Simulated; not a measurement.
# Amorphous As2Se3: valence band and core levels, part 2 of 7

Aim: make a small model of amorphous As2Se3 and see how disorder spreads its core levels and valence spectrum.

DFT, PBE, plane-wave PAW, scalar-relativistic; PAW set soft_1.

So far: Starting point; Relaxing the atoms.

## 3. Dynamics at 1600 K

A short run with the thermostat set to 1600 K, starting from rest and too brief to equilibrate, lets the random network rearrange; the cutoff and mesh are cut down, since only a plausible structure is wanted. It starts from the last accepted geometry of the run before, which hadn't met its force target.

Input file input.yaml:

```yaml
crystal:
  lattice:
    - [9.9238207262, 0.0, 0.0]
    - [0.0, 9.9238207262, 0.0]
    - [0.0, 0.0, 9.9238207262]
  atoms:
    - { symbol: As, position: [0.58499112, 0.93385444, 0.68705735] }
    - { symbol: As, position: [0.3376381, 0.20543771, 0.80354313] }
    - { symbol: As, position: [-0.02942576, 0.81324282, 0.87907896] }
    - { symbol: As, position: [0.53284971, 0.29116004, 0.28160081] }
    - { symbol: As, position: [0.23073724, 0.46532733, 0.4733311] }
    - { symbol: As, position: [0.66322228, 1.07334547, 0.23521556] }
    - { symbol: As, position: [0.11714006, 0.61470155, -0.03623907] }
    - { symbol: As, position: [0.87395009, 0.63784476, 0.54612413] }
    - { symbol: As, position: [0.57349091, 0.34235826, 0.02754544] }
    - { symbol: As, position: [0.35671241, -0.05643996, 0.83370128] }
    - { symbol: As, position: [0.65564506, 0.13744484, 0.55405314] }
    - { symbol: As, position: [0.63802835, 0.68173088, 0.65773891] }
    - { symbol: As, position: [0.12670432, 0.41812767, 0.24907423] }
    - { symbol: As, position: [0.80411872, 0.68945129, 0.23836162] }
    - { symbol: Se, position: [0.79508409, 0.84244327, 1.04423077] }
    - { symbol: Se, position: [0.06560578, 1.03780966, 0.47137722] }
    - { symbol: Se, position: [0.52361516, 0.36175271, 0.69611465] }
    - { symbol: Se, position: [-0.01288395, 0.40186206, -0.04398014] }
    - { symbol: Se, position: [0.39525009, 0.55536241, 0.8089071] }
    - { symbol: Se, position: [0.548679, 0.7043784, 0.25702943] }
    - { symbol: Se, position: [0.36280301, 0.90335409, 0.5899634] }
    - { symbol: Se, position: [0.45921487, 0.93452857, 0.22040432] }
    - { symbol: Se, position: [0.59761972, 0.65478238, 0.89904294] }
    - { symbol: Se, position: [0.11243512, 0.30157649, 0.7626883] }
    - { symbol: Se, position: [0.08727959, 0.03815476, 0.22859109] }
    - { symbol: Se, position: [0.24201102, 0.22018526, 0.52130718] }
    - { symbol: Se, position: [0.11037946, 0.62883734, 0.6191052] }
    - { symbol: Se, position: [0.85244537, 0.84934525, 0.42915205] }
    - { symbol: Se, position: [0.69902673, 0.13566801, -0.00639744] }
    - { symbol: Se, position: [0.1251782, -0.01771535, 0.96489359] }
    - { symbol: Se, position: [0.87457273, 0.14153682, 0.63436716] }
    - { symbol: Se, position: [0.88544153, 0.34713354, 0.2232623] }
    - { symbol: Se, position: [0.11522377, 0.66546688, 0.21112725] }
    - { symbol: Se, position: [0.72002611, 0.4103741, 0.39286129] }
    - { symbol: Se, position: [0.34449453, 0.25785432, 0.04192609] }
kpoints:
  mp_grid: { grid: [1, 1, 1] }
scf:
  occupations: { method: fermi_dirac, width: 0.1 }
  n_extra_bands: 23
hamiltonian:
  xc: pbe
  pseudopotentials: { kind: paw, paw: { folder: soft_1 } }
output:
  forces: true
basis:
  ecutwfc: 320
md:
  timestep: 2.5
  n_steps: 495
  ensemble: nvt_langevin
  temperature: 1600
  seed: 1
```

Run with:

```bash
> dft run input.yaml --threads 8 --pin off --max-ram 23552MiB --backend cpu --events-out ev --progress --plain --runs-dir out
```

Numbers of over 12 decimals in the logs are rounded to 6 here.

Log:

```text
Warning: md: disabling space-group detection — thermal motion breaks the input geometry's symmetry, so no spatial operation reduces the k-mesh or symmetrises the density; time reversal is kept, so that k and −k are solved as one point where they differ and the mesh holds both, and exact exchange and, on two spinor components, a DFT+U term hold to it where the run has them: on two components no moment then forms, and  [...]
[...]
Crystal: 35 atoms, lattice volume = 977.320 Å³
Basis set: ecut = 320 eV, 12797 PW (Γ), exchange–correlation on 120×120×120 points (8 copies of the dense FFT grid, shifted against one another)
Bands: 296, of which v1, the nominal top of the filled ones, is band 273 counted from 1 (272 counted from 0)
Symmetry: 1 space group operations
k-points: 1
[...]
SCF iter   1: F=—  HF=-182842.157827 eV  |F-HF|=—  |Δ(HF+E_count)|=         —  Δρ=3.54e-2  dr2=4.88e1  ethr=3.10e-3  ⟨swp⟩=5.0  Hψ=1044  notcnv=0
[...]
SCF iter  14: F=-182834.101684 eV  HF=-182834.101684 eV  |F-HF|=5.53e-9  |Δ(HF+E_count)|=   3.04e-8  Δρ=1.02e-6  dr2=1.49e-8  ethr=6.41e-12  ⟨swp⟩=4.0  Hψ=1111  notcnv=0
SCF 1 converged in 14 iterations: F = -182834.101684 eV  dr2 = 1.49e-8
[...]
md step     0: t =     0.00 fs  T =     0.0 K  F+E_penalty+E_count = -182834.10168377 eV  E_kin = 0.000000 eV  (14 SCF iters)
[...]
SCF iter   7: F=-182834.099694 eV  HF=-182834.099694 eV  |F-HF|=2.21e-9  |Δ(HF+E_count)|=   1.64e-8  Δρ=6.76e-7  dr2=8.75e-9  ethr=6.41e-12  ⟨swp⟩=5.0  Hψ=1120  notcnv=0
SCF 2 converged in 7 iterations: F = -182834.099694 eV  dr2 = 8.75e-9
md step     1: t =     2.50 fs  T =    77.3 K  F+E_penalty+E_count = -182834.09969400 eV  E_kin = 0.349778 eV  (7 SCF iters)
[...]
SCF iter   8: F=-182834.093012 eV  HF=-182834.093012 eV  |F-HF|=6.81e-9  |Δ(HF+E_count)|=   2.72e-8  Δρ=6.37e-7  dr2=1.44e-8  ethr=6.41e-12  ⟨swp⟩=5.0  Hψ=1024  notcnv=0
SCF 3 converged in 8 iterations: F = -182834.093012 eV  dr2 = 1.44e-8
md step     2: t =     5.00 fs  T =   164.7 K  F+E_penalty+E_count = -182834.09301224 eV  E_kin = 0.745345 eV  (8 SCF iters)
[... from here on, the SCF cycles and remarks between the steps are left out ...]
md step     3: t =     7.50 fs  T =   246.8 K  F+E_penalty+E_count = -182834.07870509 eV  E_kin = 1.116507 eV  (8 SCF iters)
md step     4: t =    10.00 fs  T =   300.8 K  F+E_penalty+E_count = -182834.05537712 eV  E_kin = 1.360824 eV  (8 SCF iters)
md step     5: t =    12.50 fs  T =   301.5 K  F+E_penalty+E_count = -182834.02524964 eV  E_kin = 1.364117 eV  (7 SCF iters)
md step     6: t =    15.00 fs  T =   400.2 K  F+E_penalty+E_count = -182833.98523832 eV  E_kin = 1.810741 eV  (7 SCF iters)
md step     7: t =    17.50 fs  T =   449.4 K  F+E_penalty+E_count = -182833.92878324 eV  E_kin = 2.032952 eV  (7 SCF iters)
md step     8: t =    20.00 fs  T =   472.0 K  F+E_penalty+E_count = -182833.85601278 eV  E_kin = 2.135298 eV  (6 SCF iters)
md step     9: t =    22.50 fs  T =   496.3 K  F+E_penalty+E_count = -182833.77120984 eV  E_kin = 2.245523 eV  (7 SCF iters)
md step    10: t =    25.00 fs  T =   440.2 K  F+E_penalty+E_count = -182833.68398619 eV  E_kin = 1.991420 eV  (9 SCF iters)
md step    11: t =    27.50 fs  T =   450.8 K  F+E_penalty+E_count = -182833.59742234 eV  E_kin = 2.039463 eV  (7 SCF iters)
md step    12: t =    30.00 fs  T =   489.2 K  F+E_penalty+E_count = -182833.50814407 eV  E_kin = 2.213299 eV  (6 SCF iters)
md step    13: t =    32.50 fs  T =   518.3 K  F+E_penalty+E_count = -182833.42115455 eV  E_kin = 2.344768 eV  (7 SCF iters)
md step    14: t =    35.00 fs  T =   523.0 K  F+E_penalty+E_count = -182833.34199969 eV  E_kin = 2.365937 eV  (7 SCF iters)
md step    15: t =    37.50 fs  T =   503.5 K  F+E_penalty+E_count = -182833.27067661 eV  E_kin = 2.277732 eV  (7 SCF iters)
md step    16: t =    40.00 fs  T =   531.9 K  F+E_penalty+E_count = -182833.20307118 eV  E_kin = 2.406292 eV  (7 SCF iters)
md step    17: t =    42.50 fs  T =   573.1 K  F+E_penalty+E_count = -182833.12719594 eV  E_kin = 2.592903 eV  (7 SCF iters)
md step    18: t =    45.00 fs  T =   649.8 K  F+E_penalty+E_count = -182833.04404900 eV  E_kin = 2.939906 eV  (8 SCF iters)
md step    19: t =    47.50 fs  T =   658.4 K  F+E_penalty+E_count = -182832.94633737 eV  E_kin = 2.978584 eV  (8 SCF iters)
md step    20: t =    50.00 fs  T =   657.1 K  F+E_penalty+E_count = -182832.83809844 eV  E_kin = 2.972567 eV  (9 SCF iters)
md step    21: t =    52.50 fs  T =   669.8 K  F+E_penalty+E_count = -182832.72983489 eV  E_kin = 3.030132 eV  (7 SCF iters)
md step    22: t =    55.00 fs  T =   635.7 K  F+E_penalty+E_count = -182832.62163890 eV  E_kin = 2.875898 eV  (7 SCF iters)
md step    23: t =    57.50 fs  T =   732.4 K  F+E_penalty+E_count = -182832.51481549 eV  E_kin = 3.313378 eV  (7 SCF iters)
md step    24: t =    60.00 fs  T =   774.5 K  F+E_penalty+E_count = -182832.40474485 eV  E_kin = 3.503881 eV  (7 SCF iters)
md step    25: t =    62.50 fs  T =   749.3 K  F+E_penalty+E_count = -182832.30516126 eV  E_kin = 3.389996 eV  (8 SCF iters)
md step    26: t =    65.00 fs  T =   823.9 K  F+E_penalty+E_count = -182832.21574489 eV  E_kin = 3.727601 eV  (7 SCF iters)
md step    27: t =    67.50 fs  T =   837.5 K  F+E_penalty+E_count = -182832.11484198 eV  E_kin = 3.789159 eV  (7 SCF iters)
md step    28: t =    70.00 fs  T =   805.6 K  F+E_penalty+E_count = -182831.99781774 eV  E_kin = 3.644667 eV  (7 SCF iters)
md step    29: t =    72.50 fs  T =   811.2 K  F+E_penalty+E_count = -182831.86898439 eV  E_kin = 3.669898 eV  (7 SCF iters)
md step    30: t =    75.00 fs  T =   878.6 K  F+E_penalty+E_count = -182831.73109147 eV  E_kin = 3.975084 eV  (9 SCF iters)
md step    31: t =    77.50 fs  T =   836.7 K  F+E_penalty+E_count = -182831.58975074 eV  E_kin = 3.785277 eV  (7 SCF iters)
md step    32: t =    80.00 fs  T =   889.6 K  F+E_penalty+E_count = -182831.45142521 eV  E_kin = 4.024697 eV  (7 SCF iters)
md step    33: t =    82.50 fs  T =   911.3 K  F+E_penalty+E_count = -182831.31771005 eV  E_kin = 4.122961 eV  (7 SCF iters)
md step    34: t =    85.00 fs  T =   918.6 K  F+E_penalty+E_count = -182831.18836454 eV  E_kin = 4.155883 eV  (7 SCF iters)
md step    35: t =    87.50 fs  T =   934.3 K  F+E_penalty+E_count = -182831.04923232 eV  E_kin = 4.227003 eV  (6 SCF iters)
md step    36: t =    90.00 fs  T =   990.6 K  F+E_penalty+E_count = -182830.90089923 eV  E_kin = 4.481489 eV  (7 SCF iters)
md step    37: t =    92.50 fs  T =  1062.5 K  F+E_penalty+E_count = -182830.74280011 eV  E_kin = 4.806875 eV  (7 SCF iters)
md step    38: t =    95.00 fs  T =   931.0 K  F+E_penalty+E_count = -182830.58127216 eV  E_kin = 4.212124 eV  (7 SCF iters)
md step    39: t =    97.50 fs  T =   913.0 K  F+E_penalty+E_count = -182830.42241722 eV  E_kin = 4.130403 eV  (7 SCF iters)
[...]
md step    68: t =   170.00 fs  T =  1513.5 K  F+E_penalty+E_count = -182829.46739255 eV  E_kin = 6.847268 eV  (6 SCF iters)
md step    69: t =   172.50 fs  T =  1574.5 K  F+E_penalty+E_count = -182829.26870410 eV  E_kin = 7.123216 eV  (7 SCF iters)
md step    70: t =   175.00 fs  T =  1410.7 K  F+E_penalty+E_count = -182829.06998052 eV  E_kin = 6.382026 eV  (9 SCF iters)
md step    71: t =   177.50 fs  T =  1373.1 K  F+E_penalty+E_count = -182828.88707785 eV  E_kin = 6.211963 eV  (6 SCF iters)
md step    72: t =   180.00 fs  T =  1385.3 K  F+E_penalty+E_count = -182828.74693350 eV  E_kin = 6.267311 eV  (6 SCF iters)
md step    73: t =   182.50 fs  T =  1365.2 K  F+E_penalty+E_count = -182828.68531325 eV  E_kin = 6.176116 eV  (6 SCF iters)
md step    74: t =   185.00 fs  T =  1360.8 K  F+E_penalty+E_count = -182828.69345384 eV  E_kin = 6.156438 eV  (6 SCF iters)
md step    75: t =   187.50 fs  T =  1360.2 K  F+E_penalty+E_count = -182828.72395678 eV  E_kin = 6.153855 eV  (7 SCF iters)
md step    76: t =   190.00 fs  T =  1316.7 K  F+E_penalty+E_count = -182828.76883456 eV  E_kin = 5.956851 eV  (7 SCF iters)
md step    77: t =   192.50 fs  T =  1231.4 K  F+E_penalty+E_count = -182828.86012601 eV  E_kin = 5.570845 eV  (6 SCF iters)
md step    78: t =   195.00 fs  T =  1202.1 K  F+E_penalty+E_count = -182828.96833526 eV  E_kin = 5.438586 eV  (7 SCF iters)
SCF iter   1: F=—  HF=-182829.069182 eV  |F-HF|=—  |Δ(HF+E_count)|=         —  Δρ=1.94e-4  dr2=4.22e-4  ethr=7.01e-7  ⟨swp⟩=5.0  Hψ=1034  notcnv=0
[...]
SCF iter   6: F=-182829.069046 eV  HF=-182829.069046 eV  |F-HF|=1.20e-8  |Δ(HF+E_count)|=   1.09e-8  Δρ=8.23e-7  dr2=1.66e-8  ethr=6.41e-12  ⟨swp⟩=5.0  Hψ=1123  notcnv=0
SCF 80 converged in 6 iterations: F = -182829.069046 eV  dr2 = 1.66e-8
md step    79: t =   197.50 fs  T =  1258.3 K  F+E_penalty+E_count = -182829.06904553 eV  E_kin = 5.692560 eV  (6 SCF iters)
[...]
SCF iter   8: F=-182829.161097 eV  HF=-182829.161097 eV  |F-HF|=1.4
```

The job ended after 21 min (8 threads of Arm Neoverse V1, shared host; peak memory 1 GiB).

The column dr2 measures how far the density is from self-consistency, as an energy; F and HF (Harris–Foulkes) agree once it is small.

The trajectory, sampled:

```csv
time (fs),T (K),potential (meV/atom)
0.0,0,0.0
82.5,911,79.5
165.0,1570,124.5
247.5,1369,168.2
330.0,1593,206.9
412.5,1252,210.7
495.0,1524,201.1
577.5,1264,193.0
660.0,1226,199.0
742.5,1329,203.4
825.0,1333,237.1
907.5,1210,251.6
990.0,1400,230.3
1072.5,1973,194.8
1155.0,1496,192.3
1237.5,1308,262.2
```

Mean square displacement at the end: As 2.8 Å², Se 2.9 Å².

Positions (Å) and forces (eV/Å) at 1237.5 fs:

```xyz
35
Lattice="9.924 0.000 0.000 0.000 9.924 0.000 0.000 0.000 9.924" Properties=species:S:1:pos:R:3:forces:R:3 pbc="T T T"
As    4.079   11.007    6.970    0.411    0.091    0.159
As    3.063    3.505    8.664   -0.662   -0.176   -0.389
As   -2.174    8.581    7.217   -0.190    0.650    0.325
As    6.229    3.831    2.873   -0.728    0.695   -0.538
As    2.607    5.196    5.602   -0.947    0.190    1.515
As    4.328    9.688    2.281    0.528    0.088   -0.887
As    0.424    6.637    1.281    1.490    0.596   -0.099
As    8.422    6.727    5.671   -0.506   -0.531   -0.160
As    6.135    3.667   -0.036   -0.169   -0.532    1.550
As    1.718    0.105    8.644    1.085    0.042    0.743
As    6.217    2.600    6.666    0.336    0.607   -0.096
As    3.781    6.232    7.753    0.905   -0.103   -0.930
As    3.036    3.867    2.734   -0.455   -1.160    0.171
As    7.970    6.952    2.004   -0.925   -0.019    0.556
Se    7.171    6.526    9.668   -0.262    0.825    0.122
Se   -0.378    9.755    4.746   -0.935    0.498    1.175
Se    5.839    4.925    6.150   -0.341   -0.775    0.510
Se   -1.467    4.391   -0.203    0.082   -0.740   -0.647
Se    3.115    5.600    9.921   -0.223    0.251    0.502
Se    5.474    6.679    2.960    0.184   -0.670   -0.183
Se    4.702   10.861    4.506    0.978   -0.194    0.088
Se    3.513    8.679   -0.042   -0.671    0.518    0.007
Se    5.322    8.810    7.604    0.527   -0.387   -0.444
Se    0.958    4.082    7.676    0.284   -0.141   -0.819
Se    1.205    0.379    3.254    0.262   -0.013   -1.229
Se    3.044    2.654    5.145   -0.118    0.170   -0.219
Se    0.764    7.408    5.771    0.349   -0.226    0.087
Se    7.217    8.691    4.310    0.362   -0.218    0.199
Se    6.394    0.992    0.243    0.203    1.412   -0.017
Se   -0.113   -0.934    9.475   -0.710   -1.023    0.410
Se    8.259    2.188    8.523    0.276   -1.032   -0.122
Se   10.546    2.767    3.243   -0.402    0.671   -0.266
Se    2.050    6.804    3.396   -0.660   -0.027   -0.631
Se    8.415    4.616    3.315    0.221    0.214    0.041
Se    3.073    1.718    1.468    0.418    0.448   -0.481
```

From the last frames. The pair distribution g(r) by r; read off at these points:

```csv
r (Å),Se–Se,Se–As,As–As
0.04,0,0,0
0.19,0,0,0
0.34,0,0,0
0.49,0,0,0
0.71,0,0,0
0.86,0,0,0
1.01,0,0,0
1.16,0,0,0
1.31,0,0,0
1.46,0,0,0
1.61,0,0,0
1.76,0,0,0
1.99,0,0,0
2.14,0,0,0
2.29,0,0.253,0
2.44,1.48,2.89,0
2.59,0.966,2.57,1.19
2.74,1.18,2.41,0
2.89,0.282,1.80,0.635
3.11,0.667,1.14,1.50
3.26,0.994,1.78,0.870
3.41,0.858,1.10,0.341
3.49,1.88,1.12,0.652
3.56,1.20,0.903,1.25
3.64,2.22,0.700,1.60
3.71,1.19,0.736,0.288
3.86,0.591,1.09,0.266
4.01,0.511,1.37,1.07
4.16,1.87,0.814,0.763
4.24,1.05,1.40,1.18
4.39,0.672,1.03,1.79
4.54,0.457,0.814,1.80
4.61,1.74,1.12,1.06
4.69,0.749,0.843,0.662
4.84,0.528,0.810,1.13
4.99,0.851,0.638,0.160
5.14,1.25,1.05,1.65
5.29,1.35,0.631,0.757
5.51,1.12,1.39,0.914
5.66,1.14,1.00,0.784
5.81,1.39,0.992,0.940
5.96,1.29,0.620,1.19
```

Beyond half the shortest lattice vector, 5.0 Å, g(r) counts periodic images.

This step gave:

```yaml
free_energy: -182824.9261 eV
energy_at_zero_smearing: -182824.5793 eV
smearing_term_ts: 0.6936 eV
fermi_energy: 6.435 eV
gap_by_band_count: 0.06182 eV
symmetry_operations: 1
```

(Continued in part 3 of 7.)

[Logs are printed without paths, hosts, clocks, repeated set-up lines and the standing remarks that a program may print on its own settings, such as how far it seeks lower states.]

[Hosts, paths, dates, database ids (printed as entryN), source tags and the programs' standing remarks are cut or masked in the printed files.]

[Maps of the electrostatic potential energy from the program leave out the sawtooth potential of an applied field or a dipole correction, so their vacuum need not be flat; work functions include it.]
